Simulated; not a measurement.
Entries from a set of simulations; values are calculated unless marked as measured.

```json
{"subject": "Simulated STM of Cu(100)-c(2x2)-F, top site", "lattice_ang": [[3.61, 0.0, 0.0], [0.0, 3.61, 0.0], [0.0, 0.0, 24.3424]], "atoms": [["Cu", 0.0, 0.5, 0.3492], ["Cu", 0.5, 0.0, 0.3492], ["Cu", 0.0, 0.0, 0.4233], ["Cu", 0.5, 0.5, 0.4233], ["Cu", 1.0, 0.5, 0.4964], ["Cu", 0.5, 0.0, 0.4964], ["Cu", 0.0, 0.0, 0.5666], ["Cu", 0.5, 0.5, 0.5715], ["F", 0.0, 0.0, 0.6402]], "method": "plane-wave DFT, PBE-D3(BJ), built-in PAW; Tersoff-Hamann images (and 1 further level or step)", "program": "unnamed code", "settings_of_one_run": "cutoff 600 eV, 16×16×1 k-mesh, Fermi-Dirac occupations, smearing width 0.05 eV, surface Cu(100)-c(2x2)-F, top site, biases (-0.05, -0.4, -1.2, 0.05, 0.4, 1.2) V, heights (3, 5) Å, PAW set soft 2", "cost": "4 runs, 5.1 min in all on 4 threads of Intel Xeon Platinum 8259CL at 2.50GHz (Skylake/Cascade Lake), shared host (the runs of this entry)", "notes": "This run has no spin polarisation although its electron count is odd. The program’s warnings: published levels not confirmed and xc potential rough in thin density. Windows of 0.1 eV or less hold few states of the mesh, so their images are sensitive to sampling. The in-plane cell was held at the value typed in, not relaxed.", "results": {"work_function": "8.08 eV", "filled_states_sample_bias_minus_0p05_v_setpoint_the_mean_density_at_3_a": "corrugation 1.4 Å, highest over F", "filled_states_sample_bias_minus_0p05_v_setpoint_the_mean_density_at_5_a": "corrugation 1.1 Å, highest over F", "filled_states_sample_bias_minus_0p4_v_setpoint_the_mean_density_at_3_a": "corrugation 0.85 Å, highest over F", "filled_states_sample_bias_minus_0p4_v_setpoint_the_mean_density_at_5_a": "corrugation 0.32 Å, highest over F", "filled_states_sample_bias_minus_1p2_v_setpoint_the_mean_density_at_3_a": "corrugation 0.75 Å, highest over F", "filled_states_sample_bias_minus_1p2_v_setpoint_the_mean_density_at_5_a": "corrugation 0.25 Å, highest over F", "empty_states_sample_bias_plus_0p05_v_setpoint_the_mean_density_at_3_a": "corrugation 1.0 Å, highest over F", "empty_states_sample_bias_plus_0p05_v_setpoint_the_mean_density_at_5_a": "corrugation 0.49 Å, highest over F", "empty_states_sample_bias_plus_0p4_v_setpoint_the_mean_density_at_3_a": "corrugation 0.99 Å, highest over F", "empty_states_sample_bias_plus_0p4_v_setpoint_the_mean_density_at_5_a": "corrugation 0.46 Å, highest over F", "empty_states_sample_bias_plus_1p2_v_setpoint_the_mean_density_at_3_a": "corrugation 0.57 Å, highest over F", "empty_states_sample_bias_plus_1p2_v_setpoint_the_mean_density_at_5_a": "corrugation 0.17 Å, highest over F"}}
```

[Logs are printed without paths, hosts, clocks, repeated set-up lines and the standing remarks that a program may print on its own settings, such as how far it seeks lower states.]

[Hosts, paths, dates, database ids (printed as entryN), source tags and the programs' standing remarks are cut or masked in the printed files.]
